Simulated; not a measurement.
# From PBE to G0W0: SnS2/SnS2/SnS2 (1T multilayer)

Wanted: the gap of SnS2/SnS2/SnS2 (1T multilayer) with a many-body correction, and the time that it takes.

Calculated with an electronic-structure code; PBE, then G0W0 on it, plane waves, PAW.

## (1) Starting point

The cell holds 9 atoms: 3 Sn and 6 S. Its edges and angles: a = 3.700 Å, b = 3.700 Å, c = 56.600 Å, α = 90.0°, β = 90.0°, γ = 120.0°. Regions: layer 1 (SnS2), 3 atoms (1 Sn and 2 S); layer 2 (SnS2), 3 atoms (1 Sn and 2 S); layer 3 (SnS2), 3 atoms (1 Sn and 2 S). Vacuum lies along c.

The start is a generated structure, not a measured one. In the band run's own cell and settings the largest force is 0.09 eV/Å. The Coulomb interaction is cut off across the vacuum.

## (2) Relaxing the structure

The structure is relaxed first.

This step: DFT, PBE-D3(BJ), plane waves, PAW; PAW set soft_1.

Input file input.yaml:

```yaml
crystal:
  lattice:
    - [3.7, 0.0, 0.0]
    - [-1.85, 3.204293994, 0.0]
    - [0.0, 0.0, 56.6]
  atoms:
    - { symbol: Sn, position: [0.0, 0.0, 0.3957597173] }
    - { symbol: S, position: [0.3333333333, 0.6666666667, 0.4213780919] }
    - { symbol: S, position: [0.6666666667, 0.3333333333, 0.3701413428] }
    - { symbol: Sn, position: [0.0, 0.0, 0.5] }
    - { symbol: S, position: [0.3333333333, 0.6666666667, 0.5256183745] }
    - { symbol: S, position: [0.6666666667, 0.3333333333, 0.4743816255] }
    - { symbol: Sn, position: [0.0, 0.0, 0.6042402827] }
    - { symbol: S, position: [0.3333333333, 0.6666666667, 0.6298586572] }
    - { symbol: S, position: [0.6666666667, 0.3333333333, 0.5786219081] }
  periodic: [true, true, false]
kpoints:
  mp_grid: { grid: [6, 6, 1] }
hamiltonian:
  xc: pbe
  dispersion: d3bj
  pseudopotentials: { kind: paw, paw: { folder: soft_1 } }
scf:
  occupations: { method: fermi_dirac, width: 0.02 }
relax:
  f_tol: 0.01
  max_steps: 100
  cell: {}
```

On the command line:

```
$ dft run input.yaml --threads 3 --pin off --max-ram 92160MiB --backend cuda --events-out ev --progress --plain --runs-dir out --devices 1 --max-vram 13GiB
```

Numbers of over 12 decimals in the logs are rounded to 6 here.

Log:

```text
GPUs: using 1 of 1 available (devices: 1).
Engine: dft, x86_64-unknown-linux-gnu
Pseudopotentials: kind: paw
Pseudopotential: Sn, paw, valence charge 14, recommended cutoff 420 eV (normal), soft_1/Sn.paw
Pseudopotential: S, paw, valence charge 6, recommended cutoff 420 eV (normal), soft_1/S.paw
Functional definition: PBE
  parameter kappa = 0.804
  parameter beta = 0.066725
  exchange = pbe_x(kappa = kappa, mu = beta*pi^2/3)
  correlation = pbe_c(beta = beta)
device memory: the entry about to start is reckoned to put 4.9 GiB on a device that reports 43.1 GiB free (of which the cap on the GPU budget leaves the run 13.0 GiB)
GPU FFT provider: cuFFT
GPU libraries: cuBLAS 13.8.2, cuFFT 12.4.0, cuSOLVER 12.3.4
Crystal: 9 atoms, lattice volume = 671.043 Å³
Basis set: ecut = 420 eV, 13125 PW (Γ), exchange–correlation on 50×50×768 points (8 copies of the dense FFT grid, shifted against one another)
Bands: 48, of which v1, the nominal top of the filled ones, is band 39 counted from 1 (38 counted from 0)
Symmetry: 12 space group operations
Space group: P-3m1 (ITA 164), of the structure as read, at distance tolerance 8.8e-5 Å
k-points: 7 of 36
Non-local potential: Sn, projectors of the file, l = 0: 2, l = 1: 2, l = 2: 2, l = 3: 1
Non-local potential: S, projectors of the file, l = 0: 2, l = 1: 2, l = 2: 1
PAW form: soft (Blöchl's): semilocal exchange-correlation on the pseudo side does not see the compensation charge
PAW one-centre angular grid: Sn, 590 points (default); XC on 64 Gauss nodes
PAW one-centre angular grid: S, 110 points (default); XC on 64 Gauss nodes
Initial density: superposition of atomic densities (neutral atoms: chi_scale 0, normalization atom)
Initial wavefunctions: pseudopotential atomic-orbital guess
GPU buffer pool allocated for 240000 grid points (all kernels)
GPU transforms: local potential and band sums: pruned to the plane-wave sphere, on 25×25×384
Functional: x = pbe(κ = 0.804, μ = 0.219515), c = pbe(β = 0.066725)
SCF iter   1: F=—  HF=-23492.717749 eV  |F-HF|=—  |Δ(HF+E_count)|=         —  Δρ=2.26e-2  dr2=5.45e0  ethr=3.10e-3  ⟨swp⟩=18.0  Hψ=2601  notcnv=0
preconditioner: auto → Resta (q_TF=auto, 1.906 Å⁻¹)  ε∞=1.7  [insulator: Δε(μ)=2.095 eV  Ē_g=15.134 eV  σ=0.020 eV  W_gap=1.00  n_scr=34 (ndim 8)  ℏωp=12.7 eV  f_vac=0.675  D(μ)=0.00/eV (n_scr^D=0)  ε∞_Penn≈1.7  vacuum switching on, ρ_ref=1.7e-2 e/Å³]
SCF iter   2: F=—  HF=-23491.191277 eV  |F-HF|=—  |Δ(HF+E_count)|=    1.53e0  Δρ=9.35e-3  dr2=4.78e-1  ethr=3.10e-3  ⟨swp⟩=5.0  Hψ=919  notcnv=0  defer=22
SCF iter   3: F=—  HF=-23491.131303 eV  |F-HF|=—  |Δ(HF+E_count)|=   6.00e-2  Δρ=4.48e-3  dr2=8.67e-2  ethr=6.13e-4  ⟨swp⟩=4.1  Hψ=649  notcnv=0  defer=22
SCF iter   4: F=—  HF=-23491.135982 eV  |F-HF|=—  |Δ(HF+E_count)|=   4.68e-3  Δρ=9.30e-4  dr2=5.47e-3  ethr=1.11e-4  ⟨swp⟩=3.7  Hψ=715  notcnv=0  defer=22
SCF iter   5: F=—  HF=-23491.137320 eV  |F-HF|=—  |Δ(HF+E_count)|=   1.34e-3  Δρ=3.42e-4  dr2=6.60e-3  ethr=7.01e-6  ⟨swp⟩=4.0  Hψ=784  notcnv=0  defer=22
SCF iter   6: F=—  HF=-23491.136894 eV  |F-HF|=—  |Δ(HF+E_count)|=   4.26e-4  Δρ=1.89e-4  dr2=1.92e-3  ethr=7.01e-6  ⟨swp⟩=3.4  Hψ=506  notcnv=0  defer=22
SCF iter   7: F=—  HF=-23491.136629 eV  |F-HF|=—  |Δ(HF+E_count)|=   2.65e-4  Δρ=6.45e-5  dr2=1.68e-4  ethr=2.47e-6  ⟨swp⟩=2.3  Hψ=408  notcnv=0  defer=22
SCF iter   8: F=—  HF=-23491.136660 eV  |F-HF|=—  |Δ(HF+E_count)|=   3.09e-5  Δρ=1.99e-5  dr2=7.58e-6  ethr=2.15e-7  ⟨swp⟩=3.0  Hψ=517  notcnv=0  defer=22
SCF iter   9: F=—  HF=-23491.136942 eV  |F-HF|=—  |Δ(HF+E_count)|=   2.82e-4  Δρ=7.73e-6  dr2=3.71e-7  ethr=9.72e-9  ⟨swp⟩=3.4  Hψ=724  notcnv=0  defer=22
SCF iter  10: F=-23491.136942 eV  HF=-23491.136942 eV  |F-HF|=1.20e-8  |Δ(HF+E_count)|=   6.33e-9  Δρ=2.07e-6  dr2=3.13e-8  ethr=1.28e-10  ⟨swp⟩=7.6  Hψ=1763  notcnv=0
SCF 1 converged in 10 iterations: F = -23491.136942 eV  dr2 = 3.13e-8
  greatest PAW one-centre occupation: 0.993 electrons in one spin orbital (limit 2), on the Sn atom at site 6 (counted from 0), in its partial waves of l = 2
relax step   1: F+E_penalty+E_count = -23491.13694166 eV  Δ(F+E_penalty+E_count) = +0.000e0 eV  max|allowed force component| = 2.328e-1 eV/Å  Δτ_max = 0.0000 Å  P = -1.238 N/m  Ω = 671.043 Å³  fix = [c, alpha, beta]  reactions: c +0.000 N/m  (10 SCF iters, dr2 threshold 1.00e-7 eV, accepted)
[...]
relax step   2: F+E_penalty+E_count = -23491.06495672 eV  Δ(F+E_penalty+E_count) = +7.198e-2 eV  max|allowed force component| = 5.602e-1 eV/Å  Δτ_max = 0.1909 Å  P = +0.863 N/m  Ω = 645.459 Å³  energy of the carried Pulay correction = +6.321e-4 eV  fix = [c, alpha, beta]  (8 SCF iters, dr2 threshold 9.00e-7 eV, rejected (line search))
[...]
relax step   3: F+E_penalty+E_count = -23491.16908690 eV  Δ(F+E_penalty+E_count) = -3.215e-2 eV  max|allowed force component| = 9.442e-3 eV/Å  Δτ_max = 0.0931 Å  P = -0.378 N/m  Ω = 661.594 Å³  energy of the carried Pulay correction = +2.306e-4 eV  fix = [c, alpha, beta]  reactions: c -0.000 N/m  (11 SCF iters, accepted)
[...]
relax step   4: F+E_penalty+E_count = -23491.16968646 eV  Δ(F+E_penalty+E_count) = -5.996e-4 eV  max|allowed force component| = 2.551e-3 eV/Å  Δτ_max = 0.0170 Å  P = +0.013 N/m  Ω = 660.000 Å³  energy of the carried Pulay correction = +2.698e-4 eV  fix = [c, alpha, beta]  reactions: c +0.000 N/m  (8 SCF iters, dr2 threshold 5.86e-8 eV, accepted)
[...]
relax step   5: F+E_penalty+E_count = -23491.16942881 eV  Δ(F+E_penalty+E_count) = +2.577e-4 eV  max|allowed force component| = 2.529e-3 eV/Å  Δτ_max = 0.0000 Å  P = +0.011 N/m  Ω = 660.000 Å³  fix = [c, alpha, beta]  reactions: c +0.000 N/m  stress off target by 1.14e-2 N/m on what of the cell is left free  SCF on the basis re-selected at this cell (its energy is not comparable with the rows above)  (8 SCF iters)
basis re-selected at this cell: Δ(F+E_penalty+E_count) = +2.577e-4 eV, ΔP = -0.001 N/m vs the last step (what re-selecting the basis moved, of the pressure what is left beyond the Pulay correction that the steps carried, after the strain that the cell walked since its last selection, with what the two solves' SCF thresholds leave and, on support functions, any second-order correction that the steps lacked; it is no m [...]
SCF converged after 8 iterations
Free energy (F): -23491.169429 eV
Harris-Foulkes:  -23491.169429 eV  (|F-HF|=1.53e-10)
Internal energy: -23491.169429 eV  (E = F + TS)
E sigma→0 (E₀):  -23491.169429 eV
Fermi energy:    -5.956610 eV
--- Per-component energies (eV) ---
  E_band       = -1378.427989
  E_kinetic    = 1137.011176
  E_local      = -407175.733686  (includes V_loc(G=0)·N_el)
  E_nonlocal   = 643.193883
  E_hartree    = 202894.428096
  E_xc         = -907.040216
  E_vxc        = -732.332207  (∫ρ·V_xc dr)
  E_paw        = -16767.319257  (= ΣΔE_a)
  E_vpaw       = -1039.424340  (= ΣTr[D̂ρ^β])
  E_aug_tail   = 0.000883  (compensation charges beyond the density's cutoff)
  E_ewald      = 196686.933697
  E_disp       = -2.644005  (pairwise vdW)
  E_smearing   = -0.000000  (= −TS)
  E_closure    = -0.000000  (closes the sum)
  Σ components = -23491.169429   (vs F -23491.169429, Δ=0.00e0)
--- Forces (eV/Å), atoms counted from 1 ---
  atom   1  Sn    -0.00000000     0.00000000     0.00139678
  atom   2  S      0.00000000     0.00000000     0.00252878
  atom   3  S     -0.00000000    -0.00000000    -0.00042340
  atom   4  Sn     0.00000000     0.00000000     0.00000000
  atom   5  S      0.00000000     0.00000000     0.00219818
  atom   6  S      0.00000000    -0.00000000    -0.00219818
  atom   7  Sn     0.00000000    -0.00000000    -0.00139678
  atom   8  S      0.00000000     0.00000000     0.00042340
  atom   9  S     -0.00000000    -0.00000000    -0.00252878
  max |Σ_I F_I| component: 3.70e-17 eV/Å
--- 2D stress c σ (N/m, compression-positive) ---
        0.011425      -0.000000       0.000000
       -0.000000       0.011425       0.000000
        0.000000       0.000000       0.000000
  P = ½ c Tr σ = 0.0114 N/m
--- Band table (eV; the first three rows and the last of 7) ---
  k-point 0: bands = [... 35 lower, -6.8877, -6.8737, -6.8488, -6.8488, -4.6454, -4.1977, -3.7553, -2.9806, ... 5 higher]
  k-point 1: bands = [... 35 lower, -6.9064, -6.8005, -6.7553, -6.7289, -3.9844, -3.8454, -3.7109, -2.1712, ... 5 higher]
  k-point 2: bands = [... 35 lower, -7.1022, -6.9814, -6.9558, -6.8425, -4.8885, -4.6571, -4.4923, -1.9342, ... 5 higher]
  k-point 6: bands = [... 35 lower, -7.4330, -7.4330, -7.0433, -7.0433, -4.5343, -4.1430, -3.7569, -1.1106, ... 5 higher]
--- Relaxed structure (4 steps of the walk, 3 accepted, 1 SCFs on fresh bases) ---
  F+E_penalty+E_count = -23491.16942881 eV   max|allowed force component| = 2.529e-3 eV/Å   (the final SCF, on the basis selected at the relaxed cell)
  cell:  # Å, volume = 660.0002 Å³
    - [3.669429, 0.0, 0]
    - [-1.834715, 3.177819, 0]
    - [0, 0, 56.6]
  atoms:
    - { symbol: Sn, position: [0, 0, 0.397197] }
    - { symbol: S, position: [0.333333, 0.666667, 0.423325] }
    - { symbol: S, position: [0.666667, 0.333333, 0.371025] }
    - { symbol: Sn, position: [0, 0, 0.5] }
    - { symbol: S, position: [0.333333, 0.666667, 0.526113] }
    - { symbol: S, position: [0.666667, 0.333333, 0.473887] }
    - { symbol: Sn, position: [0, 0, 0.602803] }
    - { symbol: S, position: [0.333333, 0.666667, 0.628975] }
    - { symbol: S, position: [0.666667, 0.333333, 0.576675] }
```

The job ended after 16 s (1 × NVIDIA H100 80GB HBM3 (shared by 6 runs) with 3 threads of AMD EPYC 7R13 (Zen 3), shared host; peak memory 1.1 GiB; 19 s of CPU time).

The steps of the relaxation:

| step | energy less that of the first step (eV) | largest force component (eV/Å) | volume (Å³) |
| --- | --- | --- | --- |
| 1 | 0.0000 | 0.2328 | 671.04 |
| 2 | 0.0720 | 0.5602 | 645.46 |
| 3 | -0.0321 | 0.0094 | 661.59 |
| 4 | -0.0327 | 0.0026 | 660.00 |
| 5* | -0.0325 | 0.0025 | 660.00 |

Relaxation steps marked * repeat the geometry before them on a plane-wave basis chosen anew for their cell, so energy and pressure can jump there. Relaxation step 2 was tried and not accepted.

The run keeps the 12 symmetry operations that it works with, so distortions that break them were not tested.

| cell as run | before | after | change |
| --- | --- | --- | --- |
| a (Å) | 3.700 | 3.669 | -0.8 % |
| b (Å) | 3.700 | 3.669 | -0.8 % |

The atoms that moved most (Å, along periodic axes as changes of fractional coordinates times the final cell, across vacuum about the mean position):

| atom | dx | dy | dz | length |
| --- | --- | --- | --- | --- |
| S2 | 0.000 | 0.000 | 0.110 | 0.110 |
| S9 | 0.000 | 0.000 | -0.110 | 0.110 |
| Sn1 | 0.000 | 0.000 | 0.081 | 0.081 |
| Sn7 | 0.000 | 0.000 | -0.081 | 0.081 |
| S3 | 0.000 | 0.000 | 0.050 | 0.050 |
| S8 | 0.000 | 0.000 | -0.050 | 0.050 |
| S6 | 0.000 | 0.000 | -0.028 | 0.028 |
| S5 | 0.000 | 0.000 | 0.028 | 0.028 |

The program's warnings for this run: band table not solved further.

## (3) The PBE band structure

Levels along a band path and on the mesh show where this functional puts the band edges.

This step: DFT, PBE, plane waves, PAW; PAW set soft_1.

The cell differs from the one that the last finished run ended in (c 56.600 → 52.400 Å).

Input file input.yaml:

```yaml
crystal:
  lattice:
    - [3.6694290273, 0.0, 0.0]
    - [-1.8347145136, 3.177818755, 0.0]
    - [0.0, 0.0, 52.4]
  atoms:
    - { symbol: Sn, position: [0.0, 0.0, 0.3889568401] }
    - { symbol: S, position: [0.3333333333, 0.6666666667, 0.4171788905] }
    - { symbol: S, position: [0.6666666667, 0.3333333333, 0.3606875406] }
    - { symbol: Sn, position: [0.0, 0.0, 0.5] }
    - { symbol: S, position: [0.3333333333, 0.6666666667, 0.5282058993] }
    - { symbol: S, position: [0.6666666667, 0.3333333333, 0.4717941007] }
    - { symbol: Sn, position: [0.0, 0.0, 0.6110431599] }
    - { symbol: S, position: [0.3333333333, 0.6666666667, 0.6393124594] }
    - { symbol: S, position: [0.6666666667, 0.3333333333, 0.5828211095] }
  periodic: [true, true, false]
kpoints:
  mp_grid: { grid: [6, 6, 1] }
  band_path:
    path:
      - [0, 0, 0]
      - [0.5, 0, 0]
      - [0.3333333333333, 0.3333333333333, 0]
      - [0, 0, 0]
    npoints: 10
hamiltonian:
  xc: pbe
  pseudopotentials: { kind: paw, paw: { folder: soft_1 } }
scf:
  occupations: { method: fermi_dirac, width: 0.02 }
  n_extra_bands: 7
output:
  eigenvalues: true
  forces: true
  stress: true
  write_density: true
  write_potential: true
  elf: true
  volumetric_format: npy
```

Log:

```text
[...]
GPUs: using 1 of 1 available (devices: 1).
[...]
GPU FFT provider: cuFFT
GPU libraries: cuBLAS 13.8.2, cuFFT 12.4.0, cuSOLVER 12.3.4
Crystal: 9 atoms, lattice volume = 611.025 Å³
Basis set: ecut = 420 eV, 11923 PW (Γ), exchange–correlation on 50×50×720 points (8 copies of the dense FFT grid, shifted against one another)
Bands: 46, of which v1, the nominal top of the filled ones, is band 39 counted from 1 (38 counted from 0)
Symmetry: 12 space group operations
[...]
k-points: 7 of 36
[...]
GPU buffer pool allocated for 225000 grid points (all kernels)
[...]
SCF iter   1: F=—  HF=-23490.060397 eV  |F-HF|=—  |Δ(HF+E_count)|=         —  Δρ=2.35e-2  dr2=5.34e0  ethr=3.10e-3  ⟨swp⟩=18.6  Hψ=2412  notcnv=0
[...]
SCF iter  11: F=-23488.525423 eV  HF=-23488.525423 eV  |F-HF|=2.10e-8  |Δ(HF+E_count)|=   1.81e-7  Δρ=1.26e-6  dr2=2.87e-8  ethr=1.28e-10  ⟨swp⟩=30.4  Hψ=4494  notcnv=0
SCF 1 converged in 11 iterations: F = -23488.525423 eV  dr2 = 2.87e-8
[...]
NSCF: frozen V_eff on 31 k-points
SCF converged after 11 iterations
Free energy (F): -23488.525423 eV
[...]
Internal energy: -23488.525423 eV  (E = F + TS)
E sigma→0 (E₀):  -23488.525423 eV
Fermi energy:    -5.956507 eV
[...]
--- Forces (eV/Å), atoms counted from 1 ---
  atom   1  Sn    -0.00000000     0.00000000    -0.06783327
  atom   2  S      0.00000000     0.00000000    -0.02249857
  atom   3  S      0.00000000    -0.00000000    -0.08759098
  atom   4  Sn     0.00000000     0.00000000     0.00000000
  atom   5  S     -0.00000000     0.00000000    -0.00857040
  atom   6  S      0.00000000    -0.00000000     0.00857040
  atom   7  Sn     0.00000000    -0.00000000     0.06783327
  atom   8  S     -0.00000000     0.00000000     0.08759098
  atom   9  S      0.00000000    -0.00000000     0.02249857
  max |Σ_I F_I| component: 3.12e-17 eV/Å
--- 2D stress c σ (N/m, compression-positive) ---
        3.847761      -0.000000       0.000000
       -0.000000       3.847761       0.000000
        0.000000       0.000000       0.000000
  P = ½ c Tr σ = 3.8478 N/m
--- Band table (eV; the first three rows and the last of 7) ---
  k-point 0: bands = [... 35 lower, -6.8876, -6.8736, -6.8487, -6.8487, -4.6453, -4.1976, -3.7552, -2.9804, ... 3 higher]
  k-point 1: bands = [... 35 lower, -6.9062, -6.8004, -6.7552, -6.7288, -3.9842, -3.8454, -3.7107, -2.1711, ... 3 higher]
  k-point 2: bands = [... 35 lower, -7.1021, -6.9813, -6.9558, -6.8424, -4.8884, -4.6570, -4.4921, -1.9340, ... 3 higher]
  k-point 6: bands = [... 35 lower, -7.4329, -7.4329, -7.0432, -7.0432, -4.5342, -4.1429, -3.7568, -1.1105, ... 3 higher]
```

Elapsed: 10 s, on 1 × NVIDIA H100 80GB HBM3 (shared by 6 runs) with 3 threads; peak memory 1.1 GiB; 12 s of CPU time.

This step gave:

```yaml
filled_bands: 39
gap: 1.472 eV
valence_top_at: k = (0.100, 0.100, 0.000)
conduction_bottom_at: k = (0.450, 0.000, 0.000)
least_direct_gap: 1.717 eV
cell_height: 52.4 Å
thickness_between_outer_atoms: 14.60 Å
ionisation_potential_top_face: 6.674 eV
electron_affinity_top_face: 5.202 eV
```

Over mesh and path the gap is 1.472 eV, from k = (0.100, 0.100, 0.000) to k = (0.450, 0.000, 0.000). The least direct gap found is 1.717 eV, at k = (0.450, 0.000, 0.000). On the 6×6×1 mesh alone the same run gives 1.527 eV, so that mesh misses an edge of PBE: 1.527 − 1.472 = +0.055 eV.

Electronic bands along the path, in eV, zero at the top of the highest nominally filled band:

| point | band 36 | band 37 | band 38 | band 39 | band 40 | band 41 | band 42 | band 43 |
| --- | --- | --- | --- | --- | --- | --- | --- | --- |
| Γ | -0.21 | -0.20 | -0.17 | -0.17 | 2.03 | 2.48 | 2.92 | 3.69 |
| halfway | -0.32 | -0.19 | -0.15 | -0.09 | 2.23 | 2.48 | 2.69 | 4.71 |
| M | -0.59 | -0.54 | -0.38 | -0.25 | 1.47 | 1.48 | 1.67 | 4.55 |
| halfway | -0.79 | -0.68 | -0.46 | -0.32 | 2.14 | 2.24 | 2.33 | 5.36 |
| K | -0.76 | -0.76 | -0.37 | -0.37 | 2.14 | 2.53 | 2.92 | 5.56 |
| halfway | -0.84 | -0.59 | -0.22 | -0.07 | 2.73 | 2.76 | 2.76 | 5.38 |
| Γ | -0.21 | -0.20 | -0.17 | -0.17 | 2.03 | 2.48 | 2.92 | 3.69 |

Valence density in the ca plane at fractional y = 0.000, with atoms of Sn within 0.2 Å of it. It is the smooth field of the valence electrons, not physical close to the nuclei.

Ten steps, logarithmic in the rise over the least value, from '0' (0 e/Å³) to '9' (11 e/Å³), each cell a mean:
```
00000000000000000000126898521000000012689852
00000000000000000001124676321100000112467632
00000000000000000011222333222110001122233322
00000000000000000012222222222210011222222222
00000000000000000122322111223211012232211122
00000000000000000112222112222211011222211222
00000000000000000012222222222210001222222222
00000000000000000001123454321100000112345432
00000000000000000000125787421000000012578742
00000000000000000000126999621000000013699962
```
Columns run along c (16.0 Å, from fractional 0.22 to 0.53 of the cell), rows up along a (3.7 Å). Atoms in or near the plane, at fractional coordinates: Sn at (0.39, 0.00), Sn at (0.50, 0.00).

Electrostatic potential energy in the ca plane at fractional y = 0.000, with atoms of Sn within 0.2 Å of it. With pseudopotentials it is smooth inside the atoms' cores, unlike the true potential.

Ten even steps from '0' (-34 eV) to '9' (0 eV), each cell a mean:
```
99999999999999999999850594068999999985059405
99999999999999999999872000378999999987200037
99999999999999999999886434788999999988643478
99999999999999999998888778888899999888877888
99999999999999999988788888887899998878888888
99999999999999999998788888887899999878888888
99999999999999999998887666788899999888766678
99999999999999999999874101578999999987410157
99999999999999999999860251168999999986025116
99999999999999999999840896058999999984089605
```
Columns run along c (16.0 Å, from fractional 0.22 to 0.53 of the cell; values clipped at the 3rd and 97th percentile), rows up along a (3.7 Å). Atoms in or near the plane, at fractional coordinates: Sn at (0.39, 0.00), Sn at (0.50, 0.00).

(Part 1 of 2 ends here.)

[Paths, hosts, dates, memory and timing lines, banners, echoed tables and standing remarks are left out of the program output.]

[Logs are printed without paths, hosts, clocks, repeated set-up lines and the standing remarks that a program may print on its own settings, such as how far it seeks lower states.]

[Runs of the session that timed out or met a known fault of the program may be left out.]

[Cells called generated may have been cut or substituted from an entry of the Crystallography Open Database or the Materials Project.]

[Hosts, paths, dates, database ids (printed as entryN), source tags and the programs' standing remarks are cut or masked in the printed files.]
